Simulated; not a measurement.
# Carriers in ZnSe

How do electrons and holes move in ZnSe? Find the band edges, their curvature and the transport coefficients against doping.

Main program and level: unnamed code; DFT r2SCAN, scalar-relativistic, plane waves, PAW; PAW set soft_1.

## 1. The starting structure

Symmetry: F-43m, No. 216, cubic system. Conventional cell: a = 5.668 Å, b = 5.668 Å, c = 5.668 Å, α = 90.00°, β = 90.00°, γ = 90.00°. Nearest to Se lie 4 Zn at 2.45 Å. Zn has 4 Se at 2.45 Å nearest. Farther neighbours and most contacts between anions are not listed.

Coordinates:

```cif
data_structure
_symmetry_space_group_name_H-M 'P 1'
_symmetry_Int_Tables_number 1
_cell_length_a 4.0079
_cell_length_b 4.0079
_cell_length_c 4.0079
_cell_angle_alpha 60.000
_cell_angle_beta 60.000
_cell_angle_gamma 60.000
_cell_volume 45.52
loop_
_atom_site_label
_atom_site_type_symbol
_atom_site_fract_x
_atom_site_fract_y
_atom_site_fract_z
_atom_site_occupancy
Se1 Se 0.00000 0.00000 0.00000 1
Zn2 Zn 0.25000 0.25000 0.25000 1
```

## 2. A first look on a coarse mesh

A coarse mesh with broad smearing shows cheaply whether there is a gap and how far the cell is from rest. The later settings follow from it.

Input file input.yaml:

```yaml
crystal:
  lattice:
    - [0.0, 2.834, 2.834]
    - [2.834, 0.0, 2.834]
    - [2.834, 2.834, 0.0]
  atoms:
    - { symbol: Se, position: [0.0, 0.0, 0.0] }
    - { symbol: Zn, position: [0.25, 0.25, 0.25] }
kpoints:
  mp_grid: { grid: [6, 6, 6] }
hamiltonian:
  xc: r2scan
  pseudopotentials: { kind: paw, paw: { folder: soft_1 } }
scf:
  occupations: { method: gaussian, width: 0.1 }
output:
  forces: true
  stress: true
  eigenvalues: true
```

Run with:

```console
dft run input.yaml --threads 4 --pin off --max-ram 16384MiB --backend cpu --events-out ev --progress --plain --runs-dir out
```

Numbers of over 12 decimals in the logs are rounded to 6 here.

Output:

```text
Engine: dft, aarch64-unknown-linux-gnu
Pseudopotentials: kind: paw
Pseudopotential: Se, paw, valence charge 16, recommended cutoff 500 eV (meta_gga), soft_1/Se.paw
Pseudopotential: Zn, paw, valence charge 12, recommended cutoff 500 eV (meta_gga), soft_1/Zn.paw
Functional definition: r2SCAN
  parameter k0 = 0.174
  parameter k1 = 0.065
  parameter a1 = 4.9479
  exchange = r2scan_x(k0 = k0, k1 = k1, a1 = a1)
  correlation = r2scan_c
Crystal: 2 atoms, lattice volume = 45.523 Å³
Basis set: ecut = 500 eV, 1139 PW (Γ), exchange–correlation on 120×120×120 points (64 copies of the dense FFT grid, shifted against one another)
Bands: 18, of which v1, the nominal top of the filled ones, is band 14 counted from 1 (13 counted from 0)
Symmetry: 24 space group operations
Space group: F-43m (ITA 216), of the structure as read, at distance tolerance 3.6e-5 Å
k-points: 16 of 216 (time reversal used)
Non-local potential: Se, projectors of the file, l = 0: 2, l = 1: 2, l = 2: 3, l = 3: 1
Non-local potential: Zn, projectors of the file, l = 0: 2, l = 1: 2, l = 2: 3, l = 3: 1
PAW form: soft (Blöchl's): semilocal exchange-correlation on the pseudo side does not see the compensation charge
PAW frozen core: Se, regenerated for the run's functional (the file was generated under x = pbe(κ = 0.804, μ = 0.219515), c = pbe(β = 0.066725))
PAW frozen core: Zn, regenerated for the run's functional (the file was generated under x = pbe(κ = 0.804, μ = 0.219515), c = pbe(β = 0.066725))
PAW one-centre angular grid: Se, 590 points (default); XC on 160 Gauss nodes
PAW one-centre angular grid: Zn, 590 points (default); XC on 160 Gauss nodes
Initial density: superposition of atomic densities (chi_scale 0.1, normalization cell, long waves kept (reshape's long-wave potential 0.00 eV rms))
Initial wavefunctions: pseudopotential atomic-orbital guess
Functional: x = r2scan, c = r2scan; τ floored in thin density (d = 2e-4 eV/Å³)
SCF iter   1: F=—  HF=-8805.835988 eV  |F-HF|=—  |Δ(HF+E_count)|=         —  Δρ=7.22e-2  dr2=1.31e0  dr2_τ=5.83e-3  ethr=3.10e-3  ⟨swp⟩=5.6  Hψ=1584  notcnv=0
preconditioner: auto → none  [insulator: Δε(μ)=1.619 eV  Ē_g=13.608 eV  σ=0.100 eV  W_gap=1.00  n_scr=14 (ndim 8)  ℏωp=23.3 eV  f_vac=0.055  D(μ)=0.00/eV (n_scr^D=0)  ε∞_Penn≈3.9]
SCF iter   2: F=—  HF=-8805.589500 eV  |F-HF|=—  |Δ(HF+E_count)|=   2.46e-1  Δρ=2.32e-2  dr2=1.69e-1  dr2_τ=2.86e-3  ethr=3.10e-3  ⟨swp⟩=3.0  Hψ=664  notcnv=0
SCF iter   3: F=—  HF=-8805.515006 eV  |F-HF|=—  |Δ(HF+E_count)|=   7.45e-2  Δρ=1.40e-2  dr2=4.44e-2  dr2_τ=3.57e-4  ethr=6.02e-4  ⟨swp⟩=2.0  Hψ=592  notcnv=0
SCF iter   4: F=—  HF=-8805.510772 eV  |F-HF|=—  |Δ(HF+E_count)|=   4.23e-3  Δρ=2.54e-3  dr2=1.74e-3  dr2_τ=3.68e-5  ethr=1.59e-4  ⟨swp⟩=2.0  Hψ=597  notcnv=0
SCF iter   5: F=—  HF=-8805.511404 eV  |F-HF|=—  |Δ(HF+E_count)|=   6.32e-4  Δρ=6.79e-4  dr2=1.74e-4  dr2_τ=4.19e-6  ethr=6.23e-6  ⟨swp⟩=2.0  Hψ=490  notcnv=0
SCF iter   6: F=—  HF=-8805.511461 eV  |F-HF|=—  |Δ(HF+E_count)|=   5.71e-5  Δρ=1.09e-4  dr2=3.55e-6  dr2_τ=1.51e-7  ethr=6.23e-7  ⟨swp⟩=2.0  Hψ=512  notcnv=0
SCF iter   7: F=—  HF=-8805.511458 eV  |F-HF|=—  |Δ(HF+E_count)|=   2.84e-6  Δρ=3.66e-5  dr2=4.20e-7  dr2_τ=1.82e-9  ethr=1.27e-8  ⟨swp⟩=2.0  Hψ=512  notcnv=0
SCF iter   8: F=-8805.511458 eV  HF=-8805.511458 eV  |F-HF|=1.79e-8  |Δ(HF+E_count)|=   1.31e-7  Δρ=1.03e-5  dr2=2.35e-8  dr2_τ=8.20e-11  ethr=3.57e-10  ⟨swp⟩=6.0  Hψ=1508  notcnv=0
SCF 1 converged in 8 iterations: F = -8805.511458 eV  dr2 = 2.35e-8
  greatest PAW one-centre occupation: 1.000 electrons in one spin orbital (limit 2), on the Se atom at site 0 (counted from 0), in its partial waves of l = 2
SCF converged after 8 iterations
Free energy (F): -8805.511458 eV
Harris-Foulkes:  -8805.511458 eV  (|F-HF|=1.79e-8)
Internal energy: -8805.511458 eV  (E = F + TS)
E sigma→0 (E₀):  -8805.511458 eV
Fermi energy:    7.157107 eV
--- Per-component energies (eV) ---
  E_band       = -406.742647
  E_kinetic    = 257.085734
  E_local      = -4848.505285  (includes V_loc(G=0)·N_el)
  E_nonlocal   = 472.604279
  E_hartree    = 2244.850927
  E_xc         = -150.568608
  E_vxc        = -148.246811  (∫ρ·V_xc dr)
  E_paw        = -4058.280380  (= ΣΔE_a)
  E_vpaw       = -636.780806  (= ΣTr[D̂ρ^β])
  E_aug_tail   = 0.000076  (compensation charges beyond the density's cutoff)
  E_vtau       = 7.392825  (kinetic-family band-sum trace: ∫τ·v_τ [+ j·A + Jᵃ·Aᵃ] dr)
  E_ewald      = -2720.750824
  E_core_change = -1.947377  (= ΣΔE_core)
  E_smearing   = -0.000000  (= −TS)
  E_closure    = -0.000000  (closes the sum)
  Σ components = -8805.511458   (vs F -8805.511458, Δ=0.00e0)
--- Forces (eV/Å), atoms counted from 1 ---
  atom   1  Se     0.00000000    -0.00000000     0.00000000
  atom   2  Zn    -0.00000000     0.00000000     0.00000000
  max |Σ_I F_I| component: 1.75e-16 eV/Å
--- Stress (GPa, compression-positive) ---
       -0.046986       0.000000      -0.000000
        0.000000      -0.046986       0.000000
       -0.000000       0.000000      -0.046986
  P = ⅓ Tr σ = -0.0470 GPa (-0.470 kbar)
--- Band table (eV; the first three rows and the last of 16) ---
  k-point 0: bands = [... 10 lower, -0.0712, 6.2257, 6.2257, 6.2257, 8.0827, 12.5451, 12.5451, 12.5451]
  k-point 1: bands = [... 10 lower, -0.0728, 4.3724, 5.9706, 5.9706, 9.2882, 12.5975, 12.9574, 12.9574]
  k-point 2: bands = [... 10 lower, -0.0646, 2.1406, 5.5345, 5.5345, 9.4185, 13.2113, 13.2113, 14.3269]
  k-point 15: bands = [... 10 lower, 0.2034, 1.4903, 3.5479, 3.6310, 11.0683, 11.4951, 15.1174, 15.4081]
```

The job ended after 1.2 s (4 threads of Arm Neoverse V2, shared host; peak memory 0.42 GiB; 4 s of CPU time).

In the SCF lines HF is the Harris–Foulkes energy and dr2 the Hartree energy of the density residual, in eV; the loop may stop once dr2 is under the threshold and the program's other checks hold. Hψ counts applications of the Hamiltonian.

This step gave:

| Quantity | Value |
| --- | --- |
| free energy | -8805.5115 eV |
| pressure | -0.04699 GPa |
| energy per atom | -4402.7557 eV |
| volume per atom | 22.76 Å³/atom |
| VBM k | 0, 0, 0 |
| CBM k | 0, 0, 0 |
| gap on the ground-state mesh | 1.857 eV |
| direct gap on the ground-state mesh | 1.857 eV |

The cell starts near rest (0.0 GPa), and the mesh shows a gap of 1.86 eV.

## 3. Relaxing the structure

Gaps and masses hang on the geometry, which is therefore relaxed at this level first.

input.yaml, the sections that differ from step 2:

```yaml
kpoints:
  mp_grid: { grid: [8, 8, 8] }
scf:
  occupations: { method: gaussian, width: 0.02 }
output:
  forces: true
  stress: true
  eigenvalues: true
  write_density: true
  write_potential: true
  elf: true
  volumetric_format: npy
relax:
  adjacent_minimum: "off"
  f_tol: 0.005
  max_steps: 80
  cell: { stress_tol: 0.05 }
# crystal, hamiltonian: as in step 2
```

Output:

```text
[...]
Crystal: 2 atoms, lattice volume = 45.523 Å³
Basis set: ecut = 500 eV, 1139 PW (Γ), exchange–correlation on 120×120×120 points (64 copies of the dense FFT grid, shifted against one another)
Bands: 18, of which v1, the nominal top of the filled ones, is band 14 counted from 1 (13 counted from 0)
Symmetry: 24 space group operations
[...]
k-points: 29 of 512 (time reversal used)
[...]
SCF iter   1: F=—  HF=-8805.840895 eV  |F-HF|=—  |Δ(HF+E_count)|=         —  Δρ=7.21e-2  dr2=1.31e0  dr2_τ=5.81e-3  ethr=3.10e-3  ⟨swp⟩=6.0  Hψ=2865  notcnv=0
[...]
SCF iter   8: F=-8805.515419 eV  HF=-8805.515419 eV  |F-HF|=2.43e-8  |Δ(HF+E_count)|=   1.51e-7  Δρ=1.19e-5  dr2=3.12e-8  dr2_τ=8.47e-11  ethr=3.57e-10  ⟨swp⟩=9.6  Hψ=4520  notcnv=0
SCF 1 converged in 8 iterations: F = -8805.515419 eV  dr2 = 3.12e-8
[...]
relax step   1: F+E_penalty+E_count = -8805.51541938 eV  Δ(F+E_penalty+E_count) = +0.000e0 eV  max|allowed force component| = 1.070e-16 eV/Å  Δτ_max = 0.0000 Å  P = -0.068 GPa  Ω = 45.523 Å³  (8 SCF iters, dr2 threshold 1.00e-7 eV, accepted)
Crystal: 2 atoms, lattice volume = 45.486 Å³
[...]
iter 1 solved again at ethr=4.63e-9 eV; its pass at ethr=3.10e-3 eV (dr2=1.30e-6 eV) is discarded
[...]
SCF iter   5: F=-8805.515438 eV  HF=-8805.515438 eV  |F-HF|=2.78e-10  |Δ(HF+E_count)|=   4.32e-9  Δρ=1.43e-6  dr2=8.87e-10  dr2_τ=2.82e-11  ethr=4.12e-11  ⟨swp⟩=7.1  Hψ=2744  notcnv=0
SCF 2 converged in 5 iterations: F = -8805.515438 eV  dr2 = 8.87e-10
relax step   2: F+E_penalty+E_count = -8805.51543825 eV  Δ(F+E_penalty+E_count) = -1.887e-5 eV  max|allowed force component| = 4.062e-17 eV/Å  Δτ_max = 0.0000 Å  P = -0.014 GPa  Ω = 45.486 Å³  energy of the carried Pulay correction = +9.306e-6 eV  (5 SCF iters, dr2 threshold 1.15e-8 eV, accepted)
[...]
SCF iter   1: F=—  HF=-8805.515438 eV  |F-HF|=—  |Δ(HF+E_count)|=         —  Δρ=1.31e-6  dr2=7.82e-10  dr2_τ=2.62e-11  ethr=5.99e-8  ⟨swp⟩=3.7  Hψ=4478  notcnv=0
eigensolver tolerance schedule: the retry pair's looser diagonalisation over-reported the residual by 21464.06 of it (diagonalisation noise at 0.71 of the residual, at the tolerance the schedule requests for it); recorded, not acted on — ethr = c·dr2/N_el stays at c = 1.0e-1
[...]
SCF iter   2: F=—  HF=-8805.515438 eV  |F-HF|=—  |Δ(HF+E_count)|=   3.93e-7  Δρ=1.58e-6  dr2=4.94e-10  dr2_τ=6.41e-12  ethr=2.79e-12  ⟨swp⟩=3.1  Hψ=1078  notcnv=0
[...]
SCF iter   4: F=-8805.515438 eV  HF=-8805.515438 eV  |F-HF|=1.82e-12  |Δ(HF+E_count)|=  2.73e-11  Δρ=1.37e-7  dr2=5.17e-12  dr2_τ=2.33e-13  ethr=1.00e-12  ⟨swp⟩=5.9  Hψ=2381  notcnv=0
SCF 3 converged in 4 iterations: F = -8805.515438 eV  dr2 = 5.17e-12
relax step   3: F+E_penalty+E_count = -8805.51543765 eV  Δ(F+E_penalty+E_count) = +5.955e-7 eV  max|allowed force component| = 3.260e-17 eV/Å  Δτ_max = 0.0000 Å  P = -0.015 GPa  Ω = 45.486 Å³  stress off target by 1.46e-2 GPa  SCF on the basis re-selected at this cell (its energy is not comparable with the rows above)  (4 SCF iters)
basis re-selected at this cell: Δ(F+E_penalty+E_count) = +5.955e-7 eV, ΔP = -0.000 GPa vs the last step (what re-selecting the basis moved, of the pressure what is left beyond the Pulay correction that the steps carried, after the strain that the cell walked since its last selection, with what the two solves' SCF thresholds leave and, on support functions, any second-order correction that the steps lacked; it is no m [...]
SCF converged after 4 iterations
Free energy (F): -8805.515438 eV
[...]
Internal energy: -8805.515438 eV  (E = F + TS)
E sigma→0 (E₀):  -8805.515438 eV
Fermi energy:    7.165039 eV
[...]
--- Stress (GPa, compression-positive) ---
       -0.014563       0.000000       0.000000
        0.000000      -0.014563       0.000000
        0.000000       0.000000      -0.014563
  P = ⅓ Tr σ = -0.0146 GPa (-0.146 kbar)
--- Band table (eV; the first three rows and the last of 29) ---
  k-point 0: bands = [... 10 lower, -0.0622, 6.2342, 6.2342, 6.2342, 8.0957, 12.5548, 12.5548, 12.5548]
  k-point 1: bands = [... 10 lower, -0.0635, 4.9820, 6.0808, 6.0808, 9.0165, 12.4827, 12.8158, 12.8158]
  k-point 2: bands = [... 10 lower, -0.0619, 3.1992, 5.7505, 5.7505, 9.5033, 13.1947, 13.1947, 13.3177]
  k-point 28: bands = [... 10 lower, 0.2421, 1.5196, 3.4124, 3.5271, 12.0676, 12.3026, 13.8269, 14.4515]
--- Relaxed structure (2 steps of the walk, 2 accepted, 1 SCFs on fresh bases) ---
  F+E_penalty+E_count = -8805.51543765 eV   max|allowed force component| = 3.260e-17 eV/Å   (the final SCF, on the basis selected at the relaxed cell)
  cell:  # Å, volume = 45.4857 Å³
    - [0, 2.833228, 2.833228]
    - [2.833228, 0, 2.833228]
    - [2.833228, 2.833228, 0]
  atoms:
    - { symbol: Se, position: [0, 0, 0] }
    - { symbol: Zn, position: [0.250000, 0.250000, 0.250000] }
```

The job ended after 5 s (4 threads; peak memory 0.47 GiB).

Little changed from the start: no atom moved by 0.005 Å and no cell edge by 0.1 %.

This step gave:

```
free energy                         : -8805.5154 eV
pressure                            : -0.01456 GPa
energy per atom                     : -4402.7577 eV
volume per atom                     : 22.74 Å³/atom
gap on the ground-state mesh        : 1.861 eV
direct gap on the ground-state mesh : 1.861 eV
```

Valence density in the ac plane of a cell with a along [110], b along [-110] and c along [001] of the cube at fractional y = 0.000, with atoms of Se and Zn within 0.2 Å of it. It is the smooth field of the valence electrons, not physical close to the nuclei.

Values in e/Å³, 8 rows by 16 columns, each cell a mean:
```
12  1  0  0  0  0  1  7 12  1  0  0  0  0  1  7
 0  0  1  9 16  1  0  0  0  0  1  9 16  1  0  0
 0  0  0  5  9  1  0  0  0  0  0  5  9  1  0  0
 0  0  0  0  0  0  0  0  0  0  0  0  0  0  0  0
 0  0  0  0  0  0  0  0  0  0  0  0  0  0  0  0
 0  0  0  0  0  0  0  0  0  0  0  0  0  0  0  0
 1  0  0  0  0  0  0  1  1  0  0  0  0  0  0  1
21  2  0  0  0  0  1 12 21  2  0  0  0  0  1 12
```
Columns run along a (8.0 Å), rows up along c (5.7 Å), edges of the conventional cell, whose origin can differ from the input's. Atoms in or near the plane, at fractional coordinates: Se at (0.50, 0.00), Se at (0.00, 0.00), Zn at (0.75, 0.75), Zn at (0.25, 0.75).

Electrostatic potential energy in the ac plane of a cell with a along [110], b along [-110] and c along [001] of the cube at fractional y = 0.000, with atoms of Se and Zn within 0.2 Å of it. With pseudopotentials it is smooth inside the atoms' cores, unlike the true potential.

Ten even steps from '_' (-51 eV) to '@' (11 eV), each cell a mean:
```
@@####%%@@%%@@@@%%**@@@@####%%@@%%@@@@%%**@@
****%%%%**++++##%%##******%%%%**++++##%%##**
%%%%%%**::__..==%%%%%%%%%%%%**::__..==%%%%%%
@@@@@@++______--%%@@@@@@@@@@++______--%%@@@@
@@@@@@**::__..==%%@@@@@@@@@@**::__..==%%@@@@
@@@@@@%%**==++##@@@@@@@@@@@@%%**==++##@@@@@@
@@@@@@@@@@%%@@@@@@@@@@@@@@@@@@@@%%@@@@@@@@@@
@@@@@@@@@@@@@@@@@@@@@@@@@@@@@@@@@@@@@@@@@@@@
@@@@@@@@@@@@@@@@@@@@@@@@@@@@@@@@@@@@@@@@@@@@
@@@@@@@@@@@@@@@@@@@@@@@@@@@@@@@@@@@@@@@@@@@@
@@@@@@@@@@@@@@@@@@@@@@@@@@@@@@@@@@@@@@@@@@@@
@@@@@@@@@@@@@@@@@@@@@@@@@@@@@@@@@@@@@@@@@@@@
####@@@@@@@@@@@@@@%%######@@@@@@@@@@@@@@%%##
%%**##@@@@@@@@@@%%**##%%**##@@@@@@@@@@%%**##
@@%%**%%@@@@@@@@##**@@@@%%**%%@@@@@@@@##**@@
```
Columns run along a (8.0 Å; values clipped at the 3rd and 97th percentile), rows up along c (5.7 Å), edges of the conventional cell, whose origin can differ from the input's. Atoms in or near the plane, at fractional coordinates: Se at (0.50, 0.00), Se at (0.00, 0.00), Zn at (0.75, 0.75), Zn at (0.25, 0.75).

ELF in the ac plane of a cell with a along [110], b along [-110] and c along [001] of the cube at fractional y = 0.000, with atoms of Se and Zn within 0.2 Å of it. It is the smooth field of the valence electrons, not physical close to the nuclei.

Ten even steps from '0' (0.00) to '9' (0.80), each cell a mean:
```
3798312599437983125994
8995211379889952113798
9962000148999620001489
7531000124675310001246
2211000112222110001122
0011111111000111111110
0001111110000011111100
0000111100000001111000
0000000000000000000000
1000000000010000000000
4310000002443100000024
8752000136887520001368
9985100378999851003789
6897301588768973015887
1698412798316984127983
```
Columns run along a (8.0 Å), rows up along c (5.7 Å), edges of the conventional cell, whose origin can differ from the input's. Atoms in or near the plane, at fractional coordinates: Se at (0.50, 0.00), Se at (0.00, 0.00), Zn at (0.75, 0.75), Zn at (0.25, 0.75).

## 4. Tighter thresholds

The runs that follow take small differences, which need a base closer to rest than an ordinary relaxation gives.

input.yaml, the sections that differ from step 3:

```yaml
crystal:
  lattice:
    - [0.0, 2.8332277346, 2.8332277346]
    - [2.8332277346, 0.0, 2.8332277346]
    - [2.8332277346, 2.8332277346, 0.0]
  atoms:
    - { symbol: Se, position: [0.0, 0.0, 0.0] }
    - { symbol: Zn, position: [0.25, 0.25, 0.25] }
scf:
  occupations: { method: fixed }
output:
  forces: true
  stress: true
  eigenvalues: true
relax:
  adjacent_minimum: "off"
  f_tol: 0.001
  max_steps: 60
  cell: { stress_tol: 0.01 }
# kpoints, hamiltonian: as in step 3
```

Output:

```text
[...]
Crystal: 2 atoms, lattice volume = 45.486 Å³
Basis set: ecut = 500 eV, 1139 PW (Γ), exchange–correlation on 120×120×120 points (64 copies of the dense FFT grid, shifted against one another)
Bands: 18, of which v1, the nominal top of the filled ones, is band 14 counted from 1 (13 counted from 0)
Symmetry: 24 space group operations
[...]
k-point 28: bands = [... 10 lower, 0.2442, 1.5211, 3.4140, 3.5287, 12.0700, 12.3059, 13.8297, 14.4539]
--- Relaxed structure (2 steps of the walk, 2 accepted, 1 SCFs on fresh bases) ---
[...]
cell:  # Å, volume = 45.4776 Å³
    - [0, 2.833061, 2.833061]
    - [2.833061, 0, 2.833061]
    - [2.833061, 2.833061, 0]
  atoms:
    - { symbol: Se, position: [0, 0, 0] }
    - { symbol: Zn, position: [0.25, 0.25, 0.25] }
[key lines of the parts left out:]
SCF converged after 5 iterations
Free energy (F): -8805.515440 eV
Fermi energy:    6.236562 eV
P = ⅓ Tr σ = -0.0030 GPa (-0.030 kbar)
```

It took 4.6 s on 4 threads; peak memory 0.47 GiB.

Little changed from the start: no atom moved by 0.005 Å and no cell edge by 0.1 %.

This step gave:

- pressure: -0.003030 GPa
- gap on the ground-state mesh: 1.862 eV
- direct gap on the ground-state mesh: 1.862 eV

(Part 1 of 2 ends here.)

[Launcher and loader lines and one remark on files are left out of these logs.]

[Logs are printed without paths, hosts, clocks, repeated set-up lines and the standing remarks that a program may print on its own settings, such as how far it seeks lower states.]

[Hosts, paths, dates, database ids (printed as entryN), source tags and the programs' standing remarks are cut or masked in the printed files.]
